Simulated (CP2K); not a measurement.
# Core excitations of methylpyrazine, part 2 of 3

Wanted: line positions and strengths at the C K edge of methylpyrazine.

CP2K 2026.2; core excitations of methylpyrazine by linear-response TDDFT with core-valence separation.

So far. Step 2 (Relaxing the start structure): The optimisation converged. Bond lengths (Å): C1–C2 1.504, C2–C3 1.409, C2–N7 1.347, C3–N4 1.340, N4–C5 1.346, C5–C6 1.396, C6–N7 1.345, C–H 1.092 to 1.100.

### Step 4. GW2X correction, C K edge

Level of this step: core excitations by linear-response TDDFT with core-valence separation, all-electron GAPW, PBEh(45%), GW2X correction of the core level (CP2K).

Changed: GW2X switched on. The orbitals of the earlier run with this functional and basis are copied in, so most of the SCF is skipped.

run.inp

```
&GLOBAL
  PROJECT mol
  RUN_TYPE ENERGY
  PRINT_LEVEL LOW
  PREFERRED_DIAG_LIBRARY SCALAPACK
&END GLOBAL
&FORCE_EVAL
  &DFT
    BASIS_SET_FILE_NAME EMSL_BASIS_SETS
    POTENTIAL_FILE_NAME POTENTIAL
    AUTO_BASIS RI_XAS MEDIUM
    CHARGE 0
    &MGRID
      CUTOFF 300
      REL_CUTOFF 50
      NGRIDS 5
    &END MGRID
    &QS
      METHOD GAPW
    &END QS
    &POISSON
      PERIODIC NONE
      PSOLVER WAVELET
    &END POISSON
    &SCF
      SCF_GUESS RESTART
      EPS_SCF 1.0E-07
      MAX_SCF 60
    &END SCF
    &XC
      &XC_FUNCTIONAL
        &HYB_GGA_XC_PBEH
          _BETA 0.45
        &END HYB_GGA_XC_PBEH
      &END XC_FUNCTIONAL
      &HF
        FRACTION 0.45
        &MEMORY
          MAX_MEMORY 4800
        &END MEMORY
      &END HF
    &END XC
    &XAS_TDP
      &DONOR_STATES
        DEFINE_EXCITED BY_INDEX
        ATOM_LIST 1 2 3 5 6
        STATE_TYPES 1s 1s 1s 1s 1s
        N_SEARCH 7
        LOCALIZE
      &END DONOR_STATES
      TAMM_DANCOFF T
      N_EXCITED 30
      GRID C 150 200
      &KERNEL
        RI_REGION 3
        &XC_FUNCTIONAL
          &HYB_GGA_XC_PBEH
            _BETA 0.45
          &END HYB_GGA_XC_PBEH
        &END XC_FUNCTIONAL
        &EXACT_EXCHANGE
          FRACTION 0.45
        &END EXACT_EXCHANGE
      &END KERNEL
      &GW2X
      &END GW2X
    &END XAS_TDP
    &LOCALIZE
    &END LOCALIZE
  &END DFT
  &SUBSYS
    &CELL
      ABC 14 14 14
      PERIODIC NONE
    &END CELL
    &TOPOLOGY
      &CENTER_COORDINATES
      &END CENTER_COORDINATES
    &END TOPOLOGY
    &COORD
      C     2.001406   -0.489012   -0.251422
      C     0.548146   -0.144367   -0.077426
      C     0.129878    0.868928    0.808110
      N    -1.154330    1.205199    0.988423
      C    -2.043777    0.503820    0.261050
      C    -1.644265   -0.502215   -0.620082
      N    -0.353755   -0.838143   -0.798704
      H     2.454322   -0.793455    0.703126
      H     2.572685    0.375048   -0.620385
      H     2.101830   -1.310698   -0.968567
      H     0.866395    1.428779    1.391597
      H    -3.098541    0.756478    0.388653
      H    -2.379994   -1.060361   -1.204373
    &END COORD
    &KIND C
      BASIS_SET aug-cc-pVDZ
      POTENTIAL ALL
    &END KIND
    &KIND N
      BASIS_SET aug-cc-pVDZ
      POTENTIAL ALL
    &END KIND
    &KIND H
      BASIS_SET aug-cc-pVDZ
      POTENTIAL ALL
    &END KIND
  &END SUBSYS
&END FORCE_EVAL
```

Command:

```
$ OMP_NUM_THREADS=2 cp2k.psmp -i run.inp -o run.out
```

Numbers of over 12 decimals in the logs are rounded to 6 here.

Output:

```text
 [... SCF ...]
 Total energy:                                              -303.340095
 [...]
  # Start of calculations for donor state of type 1s for atom   3 of kind C
    The following localized MO(s) have been associated with the donor state(s)
    based on the overlap with the components of a minimal STO basis:
                                             Spin   MO index     overlap(sum)
                                                1          5          0.98738
    The next best overlap for spin 1 is 0.00000 for MO with index    1
    Mulliken population analysis retricted to the associated MO(s) yields:
                                                  Spin  MO index     charge
                                                     1         5      0.987
    - GW2X correction for donor MO with spin  1 and MO index    5:
                             iteration                convergence (eV)
                                     1                       11.203514
                                     2                        2.205515
                                     3                        0.032212
                                     4                        0.000006
      Final GW2X shift for this donor MO (eV):   5.660689
    Calculations done:
    First singlet XAS excitation energy (eV):                287.184685
    Ionization potentials for XPS (GW2X):                    292.887745
  # Start of calculations for donor state of type 1s for atom   5 of kind C
    The following localized MO(s) have been associated with the donor state(s)
    based on the overlap with the components of a minimal STO basis:
                                             Spin   MO index     overlap(sum)
                                                1          6          0.99124
    The next best overlap for spin 1 is 0.00000 for MO with index    1
    Mulliken population analysis retricted to the associated MO(s) yields:
                                                  Spin  MO index     charge
                                                     1         6      0.991
    - GW2X correction for donor MO with spin  1 and MO index    6:
                             iteration                convergence (eV)
[...]
Final GW2X shift for this donor MO (eV):   5.665582
    Calculations done:
    First singlet XAS excitation energy (eV):                287.358536
    Ionization potentials for XPS (GW2X):                    292.855862
  # Computing the RI 3-center Exchange integrals for batch    2(/   3) of 1 atoms of kind: C
  # Start of calculations for donor state of type 1s for atom   6 of kind C
    The following localized MO(s) have been associated with the donor state(s)
    based on the overlap with the components of a minimal STO basis:
                                             Spin   MO index     overlap(sum)
[...]
The next best overlap for spin 1 is 0.00000 for MO with index    1
    Mulliken population analysis retricted to the associated MO(s) yields:
                                                  Spin  MO index     charge
[...]
- GW2X correction for donor MO with spin  1 and MO index    4:
                             iteration                convergence (eV)
[...]
Final GW2X shift for this donor MO (eV):   5.694559
    Calculations done:
    First singlet XAS excitation energy (eV):                287.290743
    Ionization potentials for XPS (GW2X):                    292.953442
  # Computing the RI 3-center Exchange integrals for batch    3(/   3) of 2 atoms of kind: C
  # Start of calculations for donor state of type 1s for atom   1 of kind C
    The following localized MO(s) have been associated with the donor state(s)
    based on the overlap with the components of a minimal STO basis:
                                             Spin   MO index     overlap(sum)
[...]
The next best overlap for spin 1 is 0.00000 for MO with index    1
    Mulliken population analysis retricted to the associated MO(s) yields:
                                                  Spin  MO index     charge
[...]
- GW2X correction for donor MO with spin  1 and MO index    7:
                             iteration                convergence (eV)
[...]
Final GW2X shift for this donor MO (eV):   6.345793
    Calculations done:
    First singlet XAS excitation energy (eV):                289.244584
    Ionization potentials for XPS (GW2X):                    292.387587
  # Start of calculations for donor state of type 1s for atom   2 of kind C
    The following localized MO(s) have been associated with the donor state(s)
    based on the overlap with the components of a minimal STO basis:
                                             Spin   MO index     overlap(sum)
                                                1          3          0.99021
    The next best overlap for spin 1 is 0.00000 for MO with index    1
    Mulliken population analysis retricted to the associated MO(s) yields:
                                                  Spin  MO index     charge
                                                     1         3      0.990
    - GW2X correction for donor MO with spin  1 and MO index    3:
                             iteration                convergence (eV)
[...]
3                        0.032708
                                     4                        0.000006
      Final GW2X shift for this donor MO (eV):   5.403468
    Calculations done:
    First singlet XAS excitation energy (eV):                287.258114
    Ionization potentials for XPS (GW2X):                    292.956150
  !===========================================================================!
  !     End of TDDFPT driven X-rays absorption spectroscopy calculations      !
  !===========================================================================!
 ENERGY| Total FORCE_EVAL ( QS ) energy [hartree]           -301.741460
```

The job ended after 56 s (2 threads of Arm Neoverse V1, shared host; peak memory 2.8 GiB).

The closing ENERGY line (-301.741 Ha) differs from the SCF total energy (-303.340 Ha); it is printed after the GW2X step and isn't used here.

Against PBEh(45%) in aug-cc-pVDZ, the leading lines move by +6.34 eV (C1, to 291.19), +5.40 eV (C2, to 287.26), +5.67 eV (C3, to 287.19), +5.67 eV (C5, to 287.36) and +5.69 eV (C6, to 287.29).

| atom | GW2X shift (eV) | core ionisation energy (eV) | leading line (eV) | term value (eV) |
| --- | --- | --- | --- | --- |
| C1 | 6.35 | 292.39 | 291.19 | 1.20 |
| C2 | 5.40 | 292.96 | 287.26 | 5.70 |
| C3 | 5.66 | 292.89 | 287.19 | 5.70 |
| C5 | 5.67 | 292.86 | 287.36 | 5.50 |
| C6 | 5.69 | 292.95 | 287.29 | 5.66 |

### Step 5. Another functional, C K edge

Changed: functional from PBEh(45%) to PBE0.

run.inp

```
&GLOBAL
  PROJECT mol
  RUN_TYPE ENERGY
  PRINT_LEVEL LOW
  PREFERRED_DIAG_LIBRARY SCALAPACK
&END GLOBAL
&FORCE_EVAL
  &DFT
    BASIS_SET_FILE_NAME EMSL_BASIS_SETS
    POTENTIAL_FILE_NAME POTENTIAL
    AUTO_BASIS RI_XAS MEDIUM
    CHARGE 0
    &MGRID
      CUTOFF 300
      REL_CUTOFF 50
      NGRIDS 5
    &END MGRID
    &QS
      METHOD GAPW
    &END QS
    &POISSON
      PERIODIC NONE
      PSOLVER WAVELET
    &END POISSON
    &SCF
      SCF_GUESS ATOMIC
      EPS_SCF 1.0E-07
      MAX_SCF 60
    &END SCF
    &XC
      &XC_FUNCTIONAL
        &HYB_GGA_XC_PBEH
        &END HYB_GGA_XC_PBEH
      &END XC_FUNCTIONAL
      &HF
        FRACTION 0.25
        &MEMORY
          MAX_MEMORY 4800
        &END MEMORY
      &END HF
    &END XC
    &XAS_TDP
      &DONOR_STATES
        DEFINE_EXCITED BY_INDEX
        ATOM_LIST 1 2 3 5 6
        STATE_TYPES 1s 1s 1s 1s 1s
        N_SEARCH 7
        LOCALIZE
      &END DONOR_STATES
      TAMM_DANCOFF T
      N_EXCITED 30
      GRID C 150 200
      &KERNEL
        RI_REGION 3
        &XC_FUNCTIONAL
          &HYB_GGA_XC_PBEH
          &END HYB_GGA_XC_PBEH
        &END XC_FUNCTIONAL
        &EXACT_EXCHANGE
          FRACTION 0.25
        &END EXACT_EXCHANGE
      &END KERNEL
    &END XAS_TDP
    &LOCALIZE
    &END LOCALIZE
  &END DFT
  &SUBSYS
    &CELL
      ABC 14 14 14
      PERIODIC NONE
    &END CELL
    &TOPOLOGY
      &CENTER_COORDINATES
      &END CENTER_COORDINATES
    &END TOPOLOGY
    &COORD
      C     2.001406   -0.489012   -0.251422
      C     0.548146   -0.144367   -0.077426
      C     0.129878    0.868928    0.808110
      N    -1.154330    1.205199    0.988423
      C    -2.043777    0.503820    0.261050
      C    -1.644265   -0.502215   -0.620082
      N    -0.353755   -0.838143   -0.798704
      H     2.454322   -0.793455    0.703126
      H     2.572685    0.375048   -0.620385
      H     2.101830   -1.310698   -0.968567
      H     0.866395    1.428779    1.391597
      H    -3.098541    0.756478    0.388653
      H    -2.379994   -1.060361   -1.204373
    &END COORD
    &KIND C
      BASIS_SET aug-cc-pVDZ
      POTENTIAL ALL
    &END KIND
    &KIND N
      BASIS_SET aug-cc-pVDZ
      POTENTIAL ALL
    &END KIND
    &KIND H
      BASIS_SET aug-cc-pVDZ
      POTENTIAL ALL
    &END KIND
  &END SUBSYS
&END FORCE_EVAL
```

Output:

```text
 [... SCF ...]
 Total energy:                                              -303.318949
 [...]
  # Start of calculations for donor state of type 1s for atom   3 of kind C
    The following localized MO(s) have been associated with the donor state(s)
    based on the overlap with the components of a minimal STO basis:
                                             Spin   MO index     overlap(sum)
                                                1          5          0.98484
[...]
Mulliken population analysis retricted to the associated MO(s) yields:
                                                  Spin  MO index     charge
                                                     1         3      0.987
    Calculations done:
    First singlet XAS excitation energy (eV):                276.294835
  !===========================================================================!
  !     End of TDDFPT driven X-rays absorption spectroscopy calculations      !
  !===========================================================================!
 ENERGY| Total FORCE_EVAL ( QS ) energy [hartree]           -303.318949
```

Run time: 2.2 min. Hardware: 2 threads; peak memory 2.6 GiB; 3.9 min of CPU time.

Against PBEh(45%) in aug-cc-pVDZ, the leading lines move by -5.56 eV (C2, to 276.30), -5.65 eV (C3, to 275.87), -5.67 eV (C5, to 276.02) and -5.63 eV (C6, to 275.97); the strength of C2's goes from 0.0561 to 0.0341. For C1 the rule picks another line of the list in the two runs, so no shift is given. The next line of C2 over the strength cut lies 0.75 eV higher, against 1.74.

### Step 6. Another basis, C K edge

Changed: basis from aug-cc-pVDZ to 6-31G*.

run.inp

```
&GLOBAL
  PROJECT mol
  RUN_TYPE ENERGY
  PRINT_LEVEL LOW
  PREFERRED_DIAG_LIBRARY SCALAPACK
&END GLOBAL
&FORCE_EVAL
  &DFT
    BASIS_SET_FILE_NAME EMSL_BASIS_SETS
    POTENTIAL_FILE_NAME POTENTIAL
    AUTO_BASIS RI_XAS MEDIUM
    CHARGE 0
    &MGRID
      CUTOFF 300
      REL_CUTOFF 50
      NGRIDS 5
    &END MGRID
    &QS
      METHOD GAPW
    &END QS
    &POISSON
      PERIODIC NONE
      PSOLVER WAVELET
    &END POISSON
    &SCF
      SCF_GUESS ATOMIC
      EPS_SCF 1.0E-07
      MAX_SCF 60
    &END SCF
    &XC
      &XC_FUNCTIONAL
        &HYB_GGA_XC_PBEH
          _BETA 0.45
        &END HYB_GGA_XC_PBEH
      &END XC_FUNCTIONAL
      &HF
        FRACTION 0.45
        &MEMORY
          MAX_MEMORY 4800
        &END MEMORY
      &END HF
    &END XC
    &XAS_TDP
      &DONOR_STATES
        DEFINE_EXCITED BY_INDEX
        ATOM_LIST 1 2 3 5 6
        STATE_TYPES 1s 1s 1s 1s 1s
        N_SEARCH 7
        LOCALIZE
      &END DONOR_STATES
      TAMM_DANCOFF T
      N_EXCITED 30
      GRID C 150 200
      &KERNEL
        RI_REGION 3
        &XC_FUNCTIONAL
          &HYB_GGA_XC_PBEH
            _BETA 0.45
          &END HYB_GGA_XC_PBEH
        &END XC_FUNCTIONAL
        &EXACT_EXCHANGE
          FRACTION 0.45
        &END EXACT_EXCHANGE
      &END KERNEL
    &END XAS_TDP
    &LOCALIZE
    &END LOCALIZE
  &END DFT
  &SUBSYS
    &CELL
      ABC 14 14 14
      PERIODIC NONE
    &END CELL
    &TOPOLOGY
      &CENTER_COORDINATES
      &END CENTER_COORDINATES
    &END TOPOLOGY
    &COORD
      C     2.001406   -0.489012   -0.251422
      C     0.548146   -0.144367   -0.077426
      C     0.129878    0.868928    0.808110
      N    -1.154330    1.205199    0.988423
      C    -2.043777    0.503820    0.261050
      C    -1.644265   -0.502215   -0.620082
      N    -0.353755   -0.838143   -0.798704
      H     2.454322   -0.793455    0.703126
      H     2.572685    0.375048   -0.620385
      H     2.101830   -1.310698   -0.968567
      H     0.866395    1.428779    1.391597
      H    -3.098541    0.756478    0.388653
      H    -2.379994   -1.060361   -1.204373
    &END COORD
    &KIND C
      BASIS_SET 6-31G*
      POTENTIAL ALL
    &END KIND
    &KIND N
      BASIS_SET 6-31G*
      POTENTIAL ALL
    &END KIND
    &KIND H
      BASIS_SET 6-31G*
      POTENTIAL ALL
    &END KIND
  &END SUBSYS
&END FORCE_EVAL
```

Output:

```text
 [... SCF ...]
 Total energy:                                              -303.297225
 [...]
  # Start of calculations for donor state of type 1s for atom   3 of kind C
    The following localized MO(s) have been associated with the donor state(s)
    based on the overlap with the components of a minimal STO basis:
                                             Spin   MO index     overlap(sum)
                                                1          5          0.99910
[...]
Mulliken population analysis retricted to the associated MO(s) yields:
                                                  Spin  MO index     charge
                                                     1         3      1.000
    Calculations done:
    First singlet XAS excitation energy (eV):                281.869800
  !===========================================================================!
  !     End of TDDFPT driven X-rays absorption spectroscopy calculations      !
  !===========================================================================!
 ENERGY| Total FORCE_EVAL ( QS ) energy [hartree]           -303.297225
```

It took 54 s on 2 threads; peak memory 1.5 GiB; 86 s of CPU time.

Against PBEh(45%) in aug-cc-pVDZ, the leading lines move by +0.01 eV (C2, to 281.87), +0.01 eV (C3, to 281.53), -0.01 eV (C5, to 281.68) and 0.00 eV (C6, to 281.60). For C1 the rule picks another line of the list in the two runs, so no shift is given. The next line of C2 over the strength cut lies 1.80 eV higher, against 1.74.

| atom | energy (eV) | states | strength, one atom |
| --- | --- | --- | --- |
| C1 (bonded to C and 3 H) | 283.45 | 1 | 0.0023 |
|  | 285.48 | 1 | 0.0245 |
|  | 285.75 | 1 | 0.0346 |
|  | 286.01 | 1 | 0.0441 |
| C2 (bonded to 2 C and N) | 281.87 | 1 | 0.0556 |
|  | 283.67 | 1 | 0.0026 |
|  | 288.41 | 1 | 0.0166 |
|  | 288.67 | 1 | 0.0055 |
| C3 (bonded to C, N and H) | 281.53 | 1 | 0.0500 |
|  | 283.45 | 1 | 0.0033 |
|  | 286.81 | 1 | 0.0348 |
|  | 288.42 | 1 | 0.0065 |
| C5 (bonded to C, N and H) | 281.68 | 1 | 0.0514 |
|  | 283.28 | 1 | 0.0028 |
|  | 286.74 | 1 | 0.0329 |
|  | 288.26 | 1 | 0.0081 |
| C6 (bonded to C, N and H) | 281.60 | 1 | 0.0522 |
|  | 283.47 | 1 | 0.0027 |
|  | 286.77 | 1 | 0.0337 |
|  | 288.26 | 1 | 0.0086 |

(Continued in part 3 of 3.)

[Banner, clock and machine lines of the logs are left out without a mark of their own.]

[Logs are printed without paths, hosts, clocks, repeated set-up lines and the standing remarks that a program may print on its own settings, such as how far it seeks lower states.]

[Hosts, paths, dates, database ids (printed as entryN), source tags and the programs' standing remarks are cut or masked in the printed files.]
